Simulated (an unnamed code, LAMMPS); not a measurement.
# Glassy 83P2O5-17Al2O3 (mol %) (80 atoms): where an added charge goes, part 2 of 4

Aim: add and remove one electron in glassy 83P2O5-17Al2O3 (mol %) (80 atoms), with atoms held and relaxed, and read trapping energy and localisation.

unnamed code; Kohn-Sham DFT, PBE, PAW (set soft_1), plane waves.

The cell: 20 P, 4 Al and 56 O. The quench rate of 6 K/ps is orders of magnitude faster than experiment. The starting topology of bonds comes from the classical model. Only the Γ point is sampled, in a cell whose shortest periodic width is 10 Å.

So far. Step 2 (Single point at the start): The r.m.s. force at the start is 1.6 eV/Å. Step 3 (Relaxation): The relaxation converged after 29 steps, 11.1 eV below its start, with a largest force component of 0.039 eV/Å.

**4. Single point at the relaxed geometry**

The electronic structure is read at the final geometry, in a run of its own.

Contents of input.yaml:

```yaml
crystal:
  lattice:
    - [10.19896, 0.0, 0.0]
    - [0.0, 10.19896, 0.0]
    - [0.0, 0.0, 10.19896]
  atoms:
    - { symbol: P, position: [0.42126, 0.93631, 0.87745] }
    - { symbol: P, position: [0.16103, 0.86687, 0.0054] }
    - { symbol: P, position: [0.05164, 0.02062, 0.68094] }
    - { symbol: P, position: [0.73343, 0.69185, 0.22039] }
    - { symbol: P, position: [0.18276, 0.2349, 0.53471] }
    - { symbol: P, position: [0.60503, 0.17923, 0.25335] }
    [... 68 atom lines left out ...]
    - { symbol: O, position: [0.28787, 0.46426, 0.92555] }
    - { symbol: O, position: [0.81649, 0.39245, 0.05881] }
    - { symbol: O, position: [0.66571, 0.95642, 0.45834] }
    - { symbol: O, position: [0.39494, 0.83072, 0.77214] }
    - { symbol: O, position: [0.69052, 0.80193, 0.13477] }
    - { symbol: O, position: [0.2908, 0.20551, 0.64236] }
kpoints:
  mp_grid: { grid: [1, 1, 1] }
hamiltonian:
  xc: pbe
  pseudopotentials: { kind: paw, paw: { folder: soft_1 } }
scf:
  occupations: { method: fermi_dirac, width: 0.05 }
output:
  forces: true
  stress: true
  populations: true
  dos:
    method: { smearing: { sigma: 0.1 } }
    de: 0.1
    projected: { site_lists: { Al: [Al], O: [O], P: [P] } }
  eigenvalues: true
  write_density: true
  write_potential: true
  volumetric_format: npy
```

Started as:

```console
$ dft run input.yaml --threads 4 --pin off --max-ram 8192MiB --backend cpu --events-out ev --progress --plain --runs-dir out
```

Numbers of over 12 decimals in the logs are rounded to 6 here.

What it wrote:

```text
[...]
Crystal: 80 atoms, lattice volume = 1060.883 Å³
Basis set: ecut = 420 eV, 20719 PW (Γ), exchange–correlation on 144×144×144 points (8 copies of the dense FFT grid, shifted against one another)
Bands: 304, of which v1, the nominal top of the filled ones, is band 224 counted from 1 (223 counted from 0)
Symmetry: 1 space group operations
[...]
k-points: 1
[...]
SCF iter   1: F=—  HF=-49112.195655 eV  |F-HF|=—  |Δ(HF+E_count)|=         —  Δρ=1.27e-1  dr2=1.54e2  ethr=3.10e-3  ⟨swp⟩=7.0  Hψ=1582  notcnv=0  defer=32
[...]
SCF iter  12: F=-49069.417499 eV  HF=-49069.417499 eV  |F-HF|=3.81e-8  |Δ(HF+E_count)|=   7.98e-8  Δρ=2.77e-6  dr2=7.08e-8  ethr=2.23e-11  ⟨swp⟩=28.0  Hψ=3584  notcnv=0
SCF 1 converged in 12 iterations: F = -49069.417499 eV  dr2 = 7.08e-8
[...]
WARN: The input density's exchange-correlation potential varies sharply where the density is thin. Do not read a vacuum level from v_tot or v_xc, or from such a field of the output density. On a cell that repeats whose density bears no net charge and no dipole along the vacuum's axis use v_es (v_loc + v_h of the components); [...]
SCF converged after 12 iterations
Free energy (F): -49069.417499 eV
[...]
Internal energy: -49069.417499 eV  (E = F + TS)
E sigma→0 (E₀):  -49069.417499 eV
Fermi energy:    4.999947 eV
[...]
--- Forces (eV/Å), atoms counted from 1 ---
  atom   1  P     -0.02651831    -0.00049610    -0.00337072
  atom   2  P      0.01041220     0.00095834    -0.01467429
  atom   3  P      0.00401539    -0.00489474    -0.03902119
  atom   4  P      0.01084908     0.00264366     0.00508771
  atom   5  P     -0.01662686    -0.00445480    -0.00107770
  atom   6  P     -0.00445793    -0.03491772    -0.00861486
  atom   7  P     -0.00979329    -0.01132133    -0.00426662
  atom   8  P     -0.00094553     0.03248911    -0.01285744
  atom   9  P     -0.01400205     0.00330225    -0.01369443
  atom  10  P     -0.00015548    -0.00797147     0.02827346
  atom  11  P      0.03620815    -0.00754194    -0.02215014
  atom  12  P      0.01083397     0.01091069     0.01204862
  atom  13  P      0.01723081     0.00389851     0.00860527
  atom  14  P      0.00733754     0.01670008     0.03202824
[...]
atom  79  O      0.00082039     0.02092636    -0.01583307
  atom  80  O      0.00263758    -0.00846673     0.00048002
  max |Σ_I F_I| component: 2.03e-5 eV/Å
--- Stress (GPa, compression-positive) ---
        0.633420      -0.032097       1.532359
       -0.032102      -1.157170       0.639802
        1.532358       0.639804       0.904898
  P = ⅓ Tr σ = 0.1270 GPa (1.270 kbar)
--- Band table (eV) ---
[...]
--- Löwdin populations: 80 sites ---
  site symbol       q [e]
     0      P      2.8068
     1      P      2.8972
     2      P      2.8852
[...]
79      O      6.6857
  spilling = 0.017180 (of n_electrons = 448.000000)
```

The job ended after 6.9 s (4 threads of AMD EPYC 9R45, shared host; peak memory 1.3 GiB; 25 s of CPU time).

The program notes that the exchange-correlation potential is rough where the density is thin.

The run gave:

| Property | Result |
| --- | --- |
| free energy | -49069.4175 eV |
| free energy per atom | -613.3677 eV/atom |
| SCF cycles | 12 |
| pressure | 0.127 GPa |
| r.m.s. force component | 0.01142 eV/Å |
| longest force | 0.04661 eV/Å |
| Fermi energy | 5 eV |
| gap (highest filled to lowest empty level) | 3.721 eV |
| spilling of the projection | 0.01718 |

Löwdin charges by element and coordination (they lack the spilled electrons, 0.096 e an atom on average):

```csv
element,coordination,atoms,mean charge (e),spread,least,most
Al,all,4,1.36,0.0643,1.30,1.47
Al,4,1,1.47,0,1.47,1.47
Al,5,2,1.34,0.0014,1.34,1.35
Al,6,1,1.30,0,1.30,1.30
O,all,56,-0.721,0.0386,-0.809,-0.668
O,1,11,-0.753,0.0267,-0.809,-0.708
O,2,45,-0.713,0.037,-0.794,-0.668
P,all,20,2.13,0.0407,2.08,2.21
P,4,19,2.13,0.0415,2.08,2.21
P,5,1,2.11,0,2.11,2.11
```

Density of states as counts of states in windows of 1 eV (from the Fermi level), total and the larger projections:

```csv
from (eV),to (eV),total,O p,P p,O s
-10,-9,14.5,10.0,1.9,1.2
-9,-8,18.5,13.3,2.2,1.7
-8,-7,36.3,28.9,3.1,2.8
-7,-6,42.2,35.8,2.4,2.4
-6,-5,49.1,43.6,1.9,1.9
-5,-4,51.2,47.4,1.4,1.1
-4,-3,44.6,41.8,1.4,0.4
-3,-2,21.5,20.4,0.5,0.1
-2,-1,2.1,2.0,0.0,0.0
-1,1,0.0,0.0,0.0,0.0
1,2,1.9,0.2,0.1,0.5
2,3,3.4,0.5,0.6,0.7
3,4,10.7,1.6,2.2,2.0
4,5,22.8,3.6,7.1,3.1
```

Between -26 and -10 eV lie 168 more states.

The levels nearest the highest filled one (over half full), pooled over k-points and spins:

```csv
level less the highest filled one (eV),occupation
-0.893,2
-0.854,2
-0.743,2
-0.730,2
-0.265,2
0,2
3.72,0
4.63,0
4.82,0
5.17,0
5.31,0
5.51,0
```

Electrostatic potential energy in the bc plane at fractional x = 0.432, with atoms of P and Al and O within 0.2 Å of it. With pseudopotentials it is smooth inside the atoms' cores, unlike the true potential.

Ten even steps from '0' (-42 eV) to '9' (11 eV), each cell a mean:
```
88999999999877788999999998767
58999999998755568999999985101
36789999998569757899999872000
32138999777579757889999863000
41015776223655567668887423434
74223123113777788765345213788
98740001557999999840003557999
99850001689999999830002689999
99874225899999999862014799999
99988778999999999987678899999
99999999999999999999999999999
99999999999999999999999998999
99999999999999999999999887789
99999999999999999999998755578
99998779999999999999998434568
99885226999999999999998767788
99884115999999999999999988889
99887568999999999999999999999
99888889999999999999999999999
99999999999999999999999999999
99999999999999999999999999999
99999999999999999999999999999
99999999999999999999999999999
99999999999999999999999999999
```
Columns run along b (10.2 Å; values clipped at the 3rd and 97th percentile), rows up along c (10.2 Å). Atoms in or near the plane, at fractional coordinates: P at (0.94, 0.88), P at (0.70, 0.69), P at (0.19, 0.70), Al at (0.46, 0.86), O at (0.08, 0.81).

Valence density in the bc plane at fractional x = 0.432, with atoms of P and Al and O within 0.2 Å of it. It is the smooth field of the valence electrons, not physical close to the nuclei.

Ten steps, logarithmic in the rise over the least value, from '0' (0.0 e/Å³) to '9' (7.0 e/Å³), each cell a mean:
```
21000000000111110000000013443
32210000011111111100000124444
55542111222211122221101234324
68875223565421134543223456535
69996446887531235665335787544
57876456897531234665446887533
24554346665311123455345665321
11344334432100012344234432100
01235543210000001345444311100
11234442100000001244443211111
21123321000000000123221111232
21111110000000000011111122333
11000100000000000000012344332
10011221000000000000124665432
11124554200000000000135776532
22246886310000000000124565433
33347886310000000000012332234
33235664200000000111111111133
22123332100000001233310000112
11111111000000001345321000001
00000000000000001344320000000
00000000000000001122210000000
00000000000000000001000000110
10000000000001000000000011222
```
Columns run along b (10.2 Å), rows up along c (10.2 Å). Atoms in or near the plane, at fractional coordinates: P at (0.94, 0.88), P at (0.70, 0.69), P at (0.19, 0.70), Al at (0.46, 0.86), O at (0.08, 0.81).

Between filled and empty levels lie 3.72 eV (at Γ alone); a semilocal functional tends to put such gaps too low. In a disordered cell it changes from sample to sample, and tail or defect levels can set it. Mean Löwdin charges: Al +1.36, O -0.72, P +2.13 e (they miss 1.7 % of the electrons, so they add up to more than the cell's charge).

**5. An extra electron, atoms held**

The electron count changes by one with the atoms held: a vertical process, on a uniform background, with spin and a narrow Fermi–Dirac smearing. Its energy against the neutral cell hangs on the program's zero of potential.

Contents of input.yaml:

```yaml
crystal:
  lattice:
    - [10.19896, 0.0, 0.0]
    - [0.0, 10.19896, 0.0]
    - [0.0, 0.0, 10.19896]
  atoms:
    [... the 80 atom lines of step 4 ...]
total_charge: -1
kpoints:
  mp_grid: { grid: [1, 1, 1] }
hamiltonian:
  xc: pbe
  pseudopotentials: { kind: paw, paw: { folder: soft_1 } }
scf:
  occupations: { method: fermi_dirac, width: 0.01 }
  lower_state_search: "off"
output:
  forces: true
  stress: true
  populations: true
  dos:
    method: { smearing: { sigma: 0.08 } }
    de: 0.1
    projected: { site_lists: { Al: [Al], O: [O], P: [P] } }
  eigenvalues: true
  write_density: true
  write_potential: true
  volumetric_format: npy
magnetization:
  spin_polarized: true
  initial_magnetization: 1
```

What it wrote:

```text
[...]
Crystal: 80 atoms, lattice volume = 1060.883 Å³
Basis set: ecut = 420 eV, 20719 PW (Γ), exchange–correlation on 144×144×144 points (8 copies of the dense FFT grid, shifted against one another)
Bands: 305, of which v1, the nominal top of the filled ones, is band 225 counted from 1 (224 counted from 0)
Symmetry: 1 space group operations
[...]
k-points: 1
[...]
Starting moments: Σ|m| = 1 μB on 80 of 80 sites
[...]
SCF iter   1: F=—  HF=-49102.102702 eV  |F-HF|=—  |Δ(HF+E_count)|=         —  Δρ=6.18e-2 (↑6.09e-2 ↓6.18e-2)  dr2=1.44e2  dr2_m=6.75e-3  M=1.000 μB ∫|m|=1.003 μB  β_m=1.00  ethr=3.10e-3  ⟨swp⟩=8.0  Hψ=3180  notcnv=0  defer=66
[...]
spin=Collinear: Resta preconditioning applied to the charge; magnetization (m = ρ↑ − ρ↓) channel mixes plain (no charge-response kernel on spin).
SCF iter   2: F=—  HF=-49070.216343 eV  |F-HF|=—  |Δ(HF+E_count)|=         —  Δρ=2.92e-2 (↑2.91e-2 ↓2.92e-2)  dr2=3.26e1  dr2_m=4.34e-4  M=0.830 μB ∫|m|=0.868 μB  β_m=0.30  ethr=3.10e-3  ⟨swp⟩=3.0  Hψ=1145  notcnv=0  defer=148
[...]
SCF iter   9: F=—  HF=-49062.511208 eV  |F-HF|=—  |Δ(HF+E_count)|=   9.03e-4  Δρ=1.99e-4 (↑1.99e-4 ↓1.93e-4)  dr2=3.67e-4  dr2_m=2.67e-4  M=0.951 μB ∫|m|=1.006 μB  β_m=0.30  ethr=2.75e-7  ⟨swp⟩=3.0  Hψ=944  notcnv=0  defer=145
[...]
spin-set hold released at iteration 9 (site moments contracting): the magnetisation degrees of freedom join the quasi-Newton model from the next iteration; the mixer history was flushed
SCF iter  10: F=—  HF=-49062.511441 eV  |F-HF|=—  |Δ(HF+E_count)|=   2.33e-4  Δρ=1.49e-4 (↑1.49e-4 ↓1.35e-4)  dr2=1.16e-4  dr2_m=1.71e-4  M=0.957 μB ∫|m|=1.014 μB  β_m=0.56  ethr=8.17e-8  ⟨swp⟩=2.0  Hψ=800  notcnv=0  defer=145
SCF iter  11: F=—  HF=-49062.511848 eV  |F-HF|=—  |Δ(HF+E_count)|=   4.06e-4  Δρ=6.69e-5 (↑6.69e-5 ↓5.98e-5)  dr2=5.12e-5  dr2_m=2.83e-5  M=0.969 μB ∫|m|=1.031 μB  β_m=0.62  ethr=2.58e-8  ⟨swp⟩=3.0  Hψ=1165  notcnv=0  defer=145
[...]
SCF iter  16: F=-49062.513124 eV  HF=-49062.513124 eV  |F-HF|=5.02e-10  |Δ(HF+E_count)|=   2.69e-9  Δρ=3.67e-7 (↑3.67e-7 ↓3.57e-7)  dr2=4.96e-9  dr2_m=4.87e-10  M=0.975 μB ∫|m|=1.041 μB  β_m=0.82  ethr=1.13e-11  ⟨swp⟩=8.5  Hψ=4042  notcnv=0
SCF iter  17: F=-49062.513124 eV  HF=-49062.513124 eV  |F-HF|=7.28e-10  |Δ(HF+E_count)|=   1.30e-9  Δρ=1.90e-7 (↑1.90e-7 ↓1.82e-7)  dr2=1.25e-9  dr2_m=4.81e-11  M=0.975 μB ∫|m|=1.041 μB  ethr=1.11e-12  ⟨swp⟩=8.0  Hψ=3743  notcnv=0
SCF 1 converged in 17 iterations: F = -49062.513124 eV  dr2 = 1.25e-9
[...]
SCF converged after 17 iterations
Magnetization: 0.9745 μB (224.9873 up, 224.0127 down)
Absolute magnetization: 1.0386 μB (∫|ρ↑−ρ↓|, with the PAW one-centre terms)
[...]
Per-site moments (μB) at R_I (Å): [(0.00941455, 0.612048), (0.0041466, 0.599834), (0.00354465, 0.598165), (0.010132, 0.613853), (0.00572138, 0.601272), [...]
Free energy (F): -49062.513124 eV
[...]
Internal energy: -49062.511758 eV  (E = F + TS)
E sigma→0 (E₀):  -49062.512441 eV
Entropy (-TS):   -0.001366 eV (-0.017 meV/atom)
Fermi energy:    6.983788 eV
[...]
Σ components = -49062.513124   (vs F -49062.513124, Δ=0.00e0)
--- Forces (eV/Å), atoms counted from 1 ---
  atom   1  P     -0.00812910    -0.06477453    -0.03545777
  atom   2  P      0.13493580     0.03858316    -0.06458415
  atom   3  P      0.01739270    -0.01752466    -0.11719550
  atom   4  P     -0.17905463    -0.21702752     0.01140939
[...]
atom  80  O     -0.10161799     0.00011679    -0.05015189
  max |Σ_I F_I| component: 1.52e-5 eV/Å
--- Stress (GPa, compression-positive) ---
        2.459836      -0.080103       1.336852
       -0.080108       0.627930       0.572793
        1.336851       0.572795       2.631232
  P = ⅓ Tr σ = 1.9063 GPa (19.063 kbar)
--- Band table (eV) ---
[...]
--- Löwdin populations: 80 sites ---
  site symbol       q [e]    m [muB]
     0      P      2.8394     0.0365
     1      P      2.9165     0.0200
     2      P      2.9030     0.0171
[...]
79      O      6.6901     0.0039
  spilling = 0.017180 (of n_electrons = 449.000000)
```

The job ended after 16 s (4 threads; peak memory 2 GiB).

An extra electron, atoms held: the energy stands 6.90 eV above that of the reference, with a moment of 0.97 μB.

The levels nearest the highest filled one (over half full), pooled over k-points and spins:

```csv
level less the highest filled one (eV),occupation
-4.15,1
-3.89,1
-3.89,1
0,0.987
0.087,0.013
0.962,0
1.09,0
1.11,0
```

Spin density in the bc plane at fractional x = 0.432, with atoms of P and Al and O within 0.2 Å of it.

Values in units of 1e-2 e/Å³, 13 rows by 16 columns, each cell a mean:
```
0.5 0.1 0.0 0.0 0.1 0.2 0.5 0.7 0.6 0.2 0.1 0.0 0.0 0.1 0.2 0.5
0.6 0.1 0.0 0.0 0.0 0.1 0.3 0.3 0.4 0.2 0.0 0.0 0.0 0.1 0.2 0.6
0.6 1.4 0.2 0.3 0.5 0.5 0.1 0.4 0.2 0.1 0.1 0.1 0.2 1.6 0.2 0.4
0.1 0.2 0.8 0.4 0.1 0.1 0.1 0.2 0.1 0.0 0.0 0.4 0.6 0.5 0.1 0.0
0.0 0.2 0.3 0.2 0.2 0.0 0.0 0.1 0.0 0.0 0.1 0.2 0.7 0.1 0.0 0.0
0.0 0.0 0.0 0.0 0.0 0.0 0.0 0.0 0.0 0.0 0.0 0.0 0.0 0.0 0.0 0.0
0.0 0.0 0.0 0.0 0.0 0.0 0.0 0.0 0.0 0.0 0.0 0.0 0.0 0.0 0.0 0.0
0.0 0.0 0.0 0.0 0.0 0.0 0.0 0.0 0.0 0.0 0.0 0.0 0.0 0.0 0.1 0.1
0.0 0.0 0.0 0.1 0.0 0.0 0.0 0.0 0.0 0.0 0.0 0.0 0.0 0.2 0.3 0.1
0.0 0.0 0.1 0.2 0.0 0.0 0.0 0.0 0.0 0.0 0.0 0.0 0.1 0.1 0.1 0.0
0.0 0.0 0.0 0.0 0.0 0.0 0.0 0.0 0.0 0.0 0.0 0.0 0.0 0.0 0.0 0.0
0.0 0.0 0.0 0.0 0.0 0.1 0.1 0.1 0.1 0.0 0.0 0.0 0.0 0.0 0.0 0.0
0.1 0.1 0.0 0.0 0.1 0.1 0.2 0.2 0.2 0.1 0.0 0.0 0.0 0.0 0.0 0.1
```
Columns run along b (10.2 Å), rows up along c (10.2 Å). Atoms in or near the plane, at fractional coordinates: P at (0.94, 0.88), P at (0.70, 0.69), P at (0.19, 0.70), Al at (0.46, 0.86), O at (0.08, 0.81).

(Continued in part 3 of 4.)

[Logs are printed without paths, hosts, clocks, repeated set-up lines and the standing remarks that a program may print on its own settings, such as how far it seeks lower states.]

[Hosts, paths, dates, database ids (printed as entryN), source tags and the programs' standing remarks are cut or masked in the printed files.]
